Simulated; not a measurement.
# 1T-ZrS2 bilayer (AB) in a perpendicular field

Wanted: the out-of-plane response of the 1T-ZrS2 bilayer (AB). A positive field points along +c.

Program: an electronic-structure code. Level of theory: plane-wave DFT, PBEsol-D3(BJ), built-in PAW, in the first sound run; inputs show where later runs differ. Results are calculated unless marked as measured.

## Step 1: Set-up

The cell holds 6 atoms: 4 S and 2 Zr. Cell: a = 3.680 Å, b = 3.680 Å, c = 27.302 Å, α = 90.0°, β = 90.0°, γ = 120.0°. Regions: layer 1: 1T-ZrS2, 3 atoms (2 S and 1 Zr); layer 2: 1T-ZrS2, 3 atoms (2 S and 1 Zr). Vacuum lies along c.

## Step 2: Relaxation

The starting cell is a guess, so the in-plane lattice and the atoms are relaxed first, with the slab cut off from its images along the normal. The program lengthens the vector along the normal by itself, so c and the volume that it reports differ from the typed ones.

Contents of input.yaml:

```yaml
crystal:
  lattice:
    - [3.68, 0.0, 0.0]
    - [-1.84, 3.1869734859, 0.0]
    - [0.0, 0.0, 27.3016082603]
  atoms:
    - { symbol: S, position: [0.6666666667, 0.3333333333, 0.3296509097] }
    - { symbol: Zr, position: [0.0, 0.0, 0.3873545457] }
    - { symbol: S, position: [0.3333333333, 0.6666666667, 0.4450581817] }
    - { symbol: S, position: [0.0, 0.0, 0.5549418183] }
    - { symbol: Zr, position: [0.3333333333, 0.6666666667, 0.6126454543] }
    - { symbol: S, position: [0.6666666667, 0.3333333333, 0.6703490903] }
  periodic: [true, true, false]
kpoints:
  mp_grid: { grid: [12, 12, 1] }
hamiltonian:
  xc: pbesol
  dispersion: d3bj
scf:
  occupations: { method: fermi_dirac, width: 0.05 }
  convergence: { dr2_threshold: 1.0e-09 }
relax:
  f_tol: 0.004
  max_steps: 90
  cell: {}
output:
  write_potential: true
  write_density: true
  volumetric_format: npy
```

The run is started by

```console
dft run input.yaml --threads 4 --pin off --max-ram 6144MiB --backend cpu --events-out ev --progress --plain --runs-dir out
```

Numbers of over 12 decimals in the logs are rounded to 6 here.

The program printed:

```text
Warning: crystal.periodic: the lattice vector that does not repeat stood 0.000° off the slab's normal, 27.302 Å along it as the deck builds it. The run solves the slab on a vector along the normal, 42.403 Å long, with every atom where it was (on the deck's vector they left 18.00 Å outside them, and the widest stretch free of ions among them is 3.00 Å). A fractional position that the run reports is one of the run's ce [...]
Warning: relax.cell: scf.convergence.dr2_threshold = 1e-9 eV is looser than the 1.61051307942e-10 eV advised for a relaxation that steers and ends on the stress (1e-10 eV for each atom of the cell: 6, times the square of relax.cell.stress_2d_tol = 0.05 N/m over 19.3 Å (the atoms' height at the walk's start and 5 Å past either face), 2.590e-2 GPa, over a crystal's default 0.05). What an SCF threshold leaves in a stress goes as its square root, and in the free energy as the threshold itself, and one threshold admits the most on a small cell: [figures from the program's tests cut] Set scf.convergence.dr2_threshold to 1.61051307942e-10 eV or tighter. [rest of the remark cut]
crystal.periodic: the lattice vector that does not repeat stood 0.000° off the slab's normal, 27.302 Å along it as the deck builds it. The run solves the slab on a vector along the normal, 42.403 Å long, with every atom where it was (on the deck's vector they left 18.00 Å outside them, and the widest stretch free of ions among them is 3.00 Å). A fractional position that the run reports is one of the run's cell, which [...]
Engine: dft, aarch64-unknown-linux-gnu
Pseudopotentials: kind: paw
Pseudopotential: S, paw, valence charge 6, recommended cutoff 420 eV (normal), S.paw
Pseudopotential: Zr, paw, valence charge 12, recommended cutoff 420 eV (normal), Zr.paw
Functional definition: PBEsol
  exchange = pbesol_x
  correlation = pbesol_c
Crystal: 6 atoms, lattice volume = 497.308 Å³
Basis set: ecut = 420 eV, 9717 PW (Γ), exchange–correlation on 50×50×576 points (8 copies of the dense FFT grid, shifted against one another)
Bands: 30, of which v1, the nominal top of the filled ones, is band 24 counted from 1 (23 counted from 0)
Symmetry: 12 space group operations
Space group: P-3m1 (ITA 164), of the structure as read, at distance tolerance 7.9e-5 Å
k-points: 19 of 144
Non-local potential: S, projectors of the file, l = 0: 2, l = 1: 2, l = 2: 2
Non-local potential: Zr, projectors of the file, l = 0: 3, l = 1: 2, l = 2: 2, l = 3: 2
PAW form: soft (Blöchl's): semilocal exchange-correlation on the pseudo side does not see the compensation charge
PAW frozen core: S, regenerated for the run's functional, and the local potential with it (the file was generated under x = pbe(κ = 0.804, μ = 0.219515), c = pbe(β = 0.066725))
PAW frozen core: Zr, regenerated for the run's functional, and the local potential with it (the file was generated under x = pbe(κ = 0.804, μ = 0.219515), c = pbe(β = 0.066725))
PAW one-centre angular grid: S, 110 points (default); XC on 64 Gauss nodes
PAW one-centre angular grid: Zr, 590 points (default); XC on 64 Gauss nodes
Initial density: superposition of atomic densities (neutral atoms: chi_scale 0, normalization atom), corrected by the library's trained network
Initial wavefunctions: pseudopotential atomic-orbital guess
Functional: x = pbesol(κ = 0.804, μ = 0.123457), c = pbesol(β = 0.046)
SCF iter   1: F=—  HF=-11807.223607 eV  |F-HF|=—  |Δ(HF+E_count)|=         —  Δρ=2.73e-3  dr2=8.49e-2  ethr=1.77e-3  ⟨swp⟩=10.2  Hψ=3593  notcnv=0
preconditioner: auto → Resta (q_TF=auto, 1.848 Å⁻¹)  ε∞=2.9  [insulator: Δε(μ)=0.517 eV  Ē_g=6.787 eV  σ=0.050 eV  W_gap=0.99  n_scr=24 (ndim 8)  ℏωp=9.4 eV  f_vac=0.696  D(μ)=0.01/eV (n_scr^D=0)  ε∞_Penn≈2.9  vacuum switching on, ρ_ref=3.3e-3 e/Å³]
SCF iter   2: F=—  HF=-11807.213008 eV  |F-HF|=—  |Δ(HF+E_count)|=   1.06e-2  Δρ=1.28e-3  dr2=2.50e-2  ethr=1.77e-4  ⟨swp⟩=3.6  Hψ=1395  notcnv=0  defer=6
SCF iter   3: F=—  HF=-11807.209266 eV  |F-HF|=—  |Δ(HF+E_count)|=   3.74e-3  Δρ=5.73e-4  dr2=2.08e-3  ethr=5.21e-5  ⟨swp⟩=2.6  Hψ=971  notcnv=0  defer=6
SCF iter   4: F=—  HF=-11807.209806 eV  |F-HF|=—  |Δ(HF+E_count)|=   5.40e-4  Δρ=3.04e-4  dr2=2.78e-3  ethr=4.34e-6  ⟨swp⟩=3.5  Hψ=1260  notcnv=0  defer=6
SCF iter   5: F=—  HF=-11807.209630 eV  |F-HF|=—  |Δ(HF+E_count)|=   1.76e-4  Δρ=8.37e-5  dr2=3.38e-5  ethr=4.34e-6  ⟨swp⟩=2.2  Hψ=737  notcnv=0  defer=6
SCF iter   6: F=—  HF=-11807.209643 eV  |F-HF|=—  |Δ(HF+E_count)|=   1.38e-5  Δρ=2.62e-5  dr2=4.83e-6  ethr=7.04e-8  ⟨swp⟩=3.4  Hψ=1321  notcnv=0  defer=6
SCF iter   7: F=—  HF=-11807.209649 eV  |F-HF|=—  |Δ(HF+E_count)|=   5.25e-6  Δρ=9.80e-6  dr2=4.98e-7  ethr=1.01e-8  ⟨swp⟩=2.9  Hψ=1143  notcnv=0  defer=6
SCF iter   8: F=—  HF=-11807.209810 eV  |F-HF|=—  |Δ(HF+E_count)|=   1.62e-4  Δρ=2.74e-6  dr2=3.91e-8  ethr=1.04e-9  ⟨swp⟩=2.8  Hψ=1153  notcnv=0  defer=6
SCF iter   9: F=—  HF=-11807.209810 eV  |F-HF|=—  |Δ(HF+E_count)|=   4.64e-9  Δρ=8.75e-7  dr2=3.46e-9  ethr=8.14e-11  ⟨swp⟩=3.3  Hψ=1345  notcnv=0  defer=5
SCF iter  10: F=-11807.209810 eV  HF=-11807.209810 eV  |F-HF|=2.44e-10  |Δ(HF+E_count)|=   1.43e-9  Δρ=1.36e-7  dr2=1.22e-10  ethr=2.08e-12  ⟨swp⟩=11.4  Hψ=4507  notcnv=0
SCF 1 converged in 10 iterations: F = -11807.209810 eV  dr2 = 1.22e-10
  greatest PAW one-centre occupation: 0.996 electrons in one spin orbital (limit 2), on the Zr atom at site 4 (counted from 0), in its partial waves of l = 0
relax step   1: F+E_penalty+E_count = -11807.20981045 eV  Δ(F+E_penalty+E_count) = +0.000e0 eV  max|allowed force component| = 1.575e0 eV/Å  Δτ_max = 0.0000 Å  P = -10.729 N/m  Ω = 497.308 Å³  fix = [c, alpha, beta]  reactions: c +0.000 N/m  (10 SCF iters, accepted)
Crystal: 6 atoms, lattice volume = 484.124 Å³
Basis set: ecut = 420 eV, 9321 PW (Γ), exchange–correlation on 50×50×576 points (8 copies of the dense FFT grid, shifted against one another)
Initial density: handed on by an earlier stage of this run
Initial wavefunctions: those handed on with the density
iter 1 solved again at ethr=1.39e-3 eV; its pass at ethr=3.10e-3 eV (dr2=6.69e-1 eV) is discarded
SCF iter   1: F=—  HF=-11807.838604 eV  |F-HF|=—  |Δ(HF+E_count)|=         —  Δρ=6.18e-3  dr2=7.63e-1  ethr=1.39e-3  ⟨swp⟩=2.0  Hψ=4196  notcnv=0
preconditioner: auto → Resta (q_TF=auto, 1.856 Å⁻¹)  ε∞=2.8  [insulator: Δε(μ)=0.997 eV  Ē_g=7.197 eV  σ=0.050 eV  W_gap=1.00  n_scr=24 (ndim 8)  ℏωp=9.5 eV  f_vac=0.705  D(μ)=0.00/eV (n_scr^D=0)  ε∞_Penn≈2.8  vacuum switching on, ρ_ref=3.8e-3 e/Å³]
[...]
SCF iter   2: F=—  HF=-11807.778477 eV  |F-HF|=—  |Δ(HF+E_count)|=   9.75e-3  Δρ=2.13e-3  dr2=8.90e-2  ethr=2.81e-4  ⟨swp⟩=2.9  Hψ=978  notcnv=0
SCF iter   3: F=—  HF=-11807.769489 eV  |F-HF|=—  |Δ(HF+E_count)|=   8.99e-3  Δρ=1.60e-3  dr2=1.19e-2  ethr=1.85e-4  ⟨swp⟩=2.8  Hψ=951  notcnv=0  defer=2
SCF iter   4: F=—  HF=-11807.768768 eV  |F-HF|=—  |Δ(HF+E_count)|=   7.22e-4  Δρ=5.23e-4  dr2=1.86e-3  ethr=2.48e-5  ⟨swp⟩=2.7  Hψ=1052  notcnv=0  defer=2
SCF iter   5: F=—  HF=-11807.768576 eV  |F-HF|=—  |Δ(HF+E_count)|=   1.91e-4  Δρ=1.75e-4  dr2=9.14e-5  ethr=3.88e-6  ⟨swp⟩=2.8  Hψ=1029  notcnv=0  defer=2
SCF iter   6: F=—  HF=-11807.768604 eV  |F-HF|=—  |Δ(HF+E_count)|=   2.73e-5  Δρ=5.78e-5  dr2=2.35e-5  ethr=1.90e-7  ⟨swp⟩=2.9  Hψ=1191  notcnv=0  defer=2
SCF iter   7: F=—  HF=-11807.768594 eV  |F-HF|=—  |Δ(HF+E_count)|=   9.89e-6  Δρ=1.19e-5  dr2=1.09e-6  ethr=4.89e-8  ⟨swp⟩=2.9  Hψ=1125  notcnv=0  defer=2
SCF iter   8: F=—  HF=-11807.768751 eV  |F-HF|=—  |Δ(HF+E_count)|=   1.57e-4  Δρ=2.48e-6  dr2=8.78e-8  ethr=2.27e-9  ⟨swp⟩=3.5  Hψ=1360  notcnv=0  defer=2
SCF iter   9: F=—  HF=-11807.768751 eV  |F-HF|=—  |Δ(HF+E_count)|=   4.59e-8  Δρ=1.33e-6  dr2=1.73e-8  ethr=1.83e-10  ⟨swp⟩=3.3  Hψ=1133  notcnv=0  defer=2
SCF iter  10: F=-11807.768751 eV  HF=-11807.768751 eV  |F-HF|=5.09e-11  |Δ(HF+E_count)|=  4.24e-10  Δρ=1.63e-7  dr2=1.64e-10  ethr=2.08e-12  ⟨swp⟩=11.1  Hψ=5563  notcnv=0
SCF 3 converged in 10 iterations: F = -11807.768751 eV  dr2 = 1.64e-10
relax step   3: F+E_penalty+E_count = -11807.76875100 eV  Δ(F+E_penalty+E_count) = -9.795e-2 eV  max|allowed force component| = 3.588e-1 eV/Å  Δτ_max = 0.1310 Å  P = +0.078 N/m  Ω = 481.409 Å³  energy of the carried Pulay correction = +3.329e-4 eV  fix = [c, alpha, beta]  reactions: c +0.000 N/m  (10 SCF iters, accepted)
[...]
relax step   4: F+E_penalty+E_count = -11807.80344104 eV  Δ(F+E_penalty+E_count) = -3.469e-2 eV  max|allowed force component| = 8.292e-2 eV/Å  Δτ_max = 0.1933 Å  P = +0.161 N/m  Ω = 474.221 Å³  energy of the carried Pulay correction = +4.870e-4 eV  fix = [c, alpha, beta]  reactions: c +0.000 N/m  (12 SCF iters, accepted)
[...]
relax step   5: F+E_penalty+E_count = -11807.80646888 eV  Δ(F+E_penalty+E_count) = -3.028e-3 eV  max|allowed force component| = 3.258e-2 eV/Å  Δτ_max = 0.0276 Å  P = +0.024 N/m  Ω = 475.077 Å³  energy of the carried Pulay correction = +4.686e-4 eV  fix = [c, alpha, beta]  reactions: c +0.000 N/m  (9 SCF iters, accepted)
[...]
relax step   6: F+E_penalty+E_count = -11807.80698062 eV  Δ(F+E_penalty+E_count) = -5.117e-4 eV  max|allowed force component| = 2.263e-3 eV/Å  Δτ_max = 0.0180 Å  P = +0.005 N/m  Ω = 475.466 Å³  energy of the carried Pulay correction = +4.602e-4 eV  fix = [c, alpha, beta]  reactions: c +0.000 N/m  (9 SCF iters, accepted)
Initial wavefunctions: pseudopotential atomic-orbital guess (no wavefunctions were taken with the density)
iter 1 solved again at ethr=1.05e-7 eV; its pass at ethr=3.10e-3 eV (dr2=5.03e-5 eV) is discarded
SCF iter   1: F=—  HF=-11807.806314 eV  |F-HF|=—  |Δ(HF+E_count)|=         —  Δρ=1.70e-5  dr2=1.55e-7  ethr=1.05e-7  ⟨swp⟩=6.2  Hψ=6590  notcnv=0
preconditioner: auto → Resta (q_TF=auto, 1.862 Å⁻¹)  ε∞=2.7  [insulator: Δε(μ)=0.706 eV  Ē_g=7.340 eV  σ=0.050 eV  W_gap=1.00  n_scr=24 (ndim 8)  ℏωp=9.6 eV  f_vac=0.711  D(μ)=0.00/eV (n_scr^D=0)  ε∞_Penn≈2.7  vacuum switching on, ρ_ref=3.9e-3 e/Å³]
SCF iter   2: F=—  HF=-11807.806487 eV  |F-HF|=—  |Δ(HF+E_count)|=   1.72e-4  Δρ=8.67e-6  dr2=3.99e-8  ethr=3.24e-10  ⟨swp⟩=3.8  Hψ=1557  notcnv=0
SCF iter   3: F=—  HF=-11807.806487 eV  |F-HF|=—  |Δ(HF+E_count)|=   9.46e-8  Δρ=1.65e-6  dr2=3.06e-8  ethr=8.32e-11  ⟨swp⟩=2.8  Hψ=1122  notcnv=0
SCF iter   4: F=-11807.806487 eV  HF=-11807.806487 eV  |F-HF|=1.11e-10  |Δ(HF+E_count)|=   4.08e-9  Δρ=3.26e-7  dr2=1.98e-10  ethr=2.08e-12  ⟨swp⟩=15.1  Hψ=5861  notcnv=0
SCF 7 converged in 4 iterations: F = -11807.806487 eV  dr2 = 1.98e-10
relax step   7: F+E_penalty+E_count = -11807.80648681 eV  Δ(F+E_penalty+E_count) = +4.938e-4 eV  max|allowed force component| = 2.443e-3 eV/Å  Δτ_max = 0.0000 Å  P = +0.005 N/m  Ω = 475.466 Å³  fix = [c, alpha, beta]  reactions: c +0.000 N/m  stress off target by 4.95e-3 N/m on what of the cell is left free  SCF on the basis re-selected at this cell (its energy is not comparable with the rows above)  (4 SCF iters)
basis re-selected at this cell: Δ(F+E_penalty+E_count) = +4.938e-4 eV, ΔP = -0.000 N/m vs the last step (what re-selecting the basis moved, of the pressure what is left beyond the Pulay correction that the steps carried, after the strain that the cell walked since its last selection, with what the two solves' SCF thresholds leave and, on support functions, any second-order correction that the steps lacked; it is no m [...]
SCF converged after 4 iterations
Free energy (F): -11807.806487 eV
Harris-Foulkes:  -11807.806487 eV  (|F-HF|=1.11e-10)
Internal energy: -11807.806451 eV  (E = F + TS)
E sigma→0 (E₀):  -11807.806469 eV
Entropy (-TS):   -0.000035 eV (-0.006 meV/atom)
Fermi energy:    -5.948330 eV
--- Per-component energies (eV) ---
  E_band       = -968.775593
  E_kinetic    = 1096.238473
  E_local      = -133477.934194  (includes V_loc(G=0)·N_el)
  E_nonlocal   = 273.576259
  E_hartree    = 66027.006866
  E_xc         = -708.022045
  E_vxc        = -733.374839  (∫ρ·V_xc dr)
  E_paw        = -8135.600830  (= ΣΔE_a)
  E_vpaw       = -181.297309  (= ΣTr[D̂ρ^β])
  E_aug_tail   = 0.000050  (compensation charges beyond the density's cutoff)
  E_ewald      = 63117.948738
  E_disp       = -1.599007  (pairwise vdW)
  E_core_change = 0.579238  (= ΣΔE_core)
  E_smearing   = -0.000035  (= −TS)
  E_closure    = -0.000000  (closes the sum)
  Σ components = -11807.806487   (vs F -11807.806487, Δ=0.00e0)
--- Forces (eV/Å), atoms counted from 1 ---
  atom   1  S     -0.00000000     0.00000000    -0.00240211
  atom   2  Zr     0.00000000    -0.00000000    -0.00002285
  atom   3  S      0.00000000    -0.00000000     0.00244263
  atom   4  S      0.00000000     0.00000000    -0.00244263
  atom   5  Zr    -0.00000000     0.00000000     0.00002285
  atom   6  S      0.00000000    -0.00000000     0.00240211
  max |Σ_I F_I| component: 8.67e-19 eV/Å
--- 2D stress c σ (N/m, compression-positive) ---
        0.004951       0.000000       0.000000
        0.000000       0.004951      -0.000000
        0.000000      -0.000000       0.000000
  P = ½ c Tr σ = 0.0050 N/m
--- Band table (eV; the first three rows and the last of 19) ---
  k-point 0: bands = [... 20 lower, -6.4003, -6.4003, -6.2841, -6.2841, -4.7215, -4.7215, -4.6999, -4.6999, ... 2 higher]
  k-point 1: bands = [... 20 lower, -6.7893, -6.6298, -6.5635, -6.5050, -4.6721, -4.6086, -4.4645, -4.4108, ... 2 higher]
  k-point 2: bands = [... 20 lower, -7.0758, -7.0259, -6.8911, -6.5262, -4.8137, -4.6498, -3.9573, -3.8823, ... 2 higher]
  k-point 18: bands = [... 20 lower, -8.3021, -8.2797, -7.7369, -7.7369, -3.8911, -3.8911, -3.2933, -3.1498, ... 2 higher]
  the weakly bound empty levels are not read free of the cell's end (no_gap_told)
--- Relaxed structure (6 steps of the walk, 6 accepted, 1 SCFs on fresh bases) ---
  F+E_penalty+E_count = -11807.80648681 eV   max|allowed force component| = 2.443e-3 eV/Å   (the final SCF, on the basis selected at the relaxed cell)
  cell:  # Å, volume = 475.4661 Å³
    - [3.598281, 0.0, 0]
    - [-1.799140, 3.116203, 0]
    - [0, 0, 42.403217]
  atoms:
    - { symbol: S, position: [0.666667, 0.333333, 0.220222] }
    - { symbol: Zr, position: [0, 0, 0.254643] }
    - { symbol: S, position: [0.333333, 0.666667, 0.288976] }
    - { symbol: S, position: [0, 0, 0.354881] }
    - { symbol: Zr, position: [0.333333, 0.666667, 0.389214] }
    - { symbol: S, position: [0.666667, 0.333333, 0.423635] }
```

Wall time 83 s (4 threads of Arm Neoverse N1, shared host); peak memory 0.99 GiB; 5.3 min of CPU time.

The steps of the relaxation:

| step | energy less that of the first step (eV) | largest force component (eV/Å) | volume (Å³) |
| --- | --- | --- | --- |
| 1 | 0.0000 | 1.5750 | 497.31 |
| 2 | -0.4610 | 0.7439 | 484.12 |
| 3 | -0.5589 | 0.3588 | 481.41 |
| 4 | -0.5936 | 0.0829 | 474.22 |
| 5 | -0.5967 | 0.0326 | 475.08 |
| 6 | -0.5972 | 0.0023 | 475.47 |
| 7* | -0.5967 | 0.0024 | 475.47 |

Relaxation steps marked * repeat the geometry before them on a plane-wave basis chosen anew for their cell, so energy and pressure can jump there.

The run keeps the 12 symmetry operations that it works with, so distortions that break them were not tested.

| cell as run | before | after | change |
| --- | --- | --- | --- |
| a (Å) | 3.680 | 3.598 | -2.2 % |
| b (Å) | 3.680 | 3.598 | -2.2 % |

The atoms that moved most (Å, along periodic axes as changes of fractional coordinates times the final cell, across vacuum about the mean position):

| atom | dx | dy | dz | length |
| --- | --- | --- | --- | --- |
| S1 | 0.000 | 0.000 | 0.338 | 0.338 |
| S6 | 0.000 | 0.000 | -0.338 | 0.338 |
| Zr2 | 0.000 | 0.000 | 0.222 | 0.222 |
| Zr5 | 0.000 | 0.000 | -0.222 | 0.222 |
| S4 | 0.000 | 0.000 | -0.103 | 0.103 |
| S3 | 0.000 | 0.000 | 0.103 | 0.103 |

The relaxed structure:

```xyz
6
Lattice="3.5983 0.0000 0.0000 -1.7991 3.1162 0.0000 0.0000 0.0000 42.4032" Properties=species:S:1:pos:R:3
S     1.7991    1.0387    9.3381
Zr    0.0000    0.0000   10.7977
S     0.0000    2.0775   12.2535
S     0.0000    0.0000   15.0481
Zr    0.0000    2.0775   16.5039
S     1.7991    1.0387   17.9635
```

The lattice constant a goes from 3.680 to 3.598 Å.

[end of part 1 of 4]

[Logs are printed without paths, hosts, clocks, repeated set-up lines and the standing remarks that a program may print on its own settings, such as how far it seeks lower states.]

[Hosts, paths, dates, database ids (printed as entryN), source tags and the programs' standing remarks are cut or masked in the printed files.]

[Maps of the electrostatic potential energy from the program leave out the sawtooth potential of an applied field or a dipole correction, so their vacuum need not be flat; planar profiles and work functions include it.]
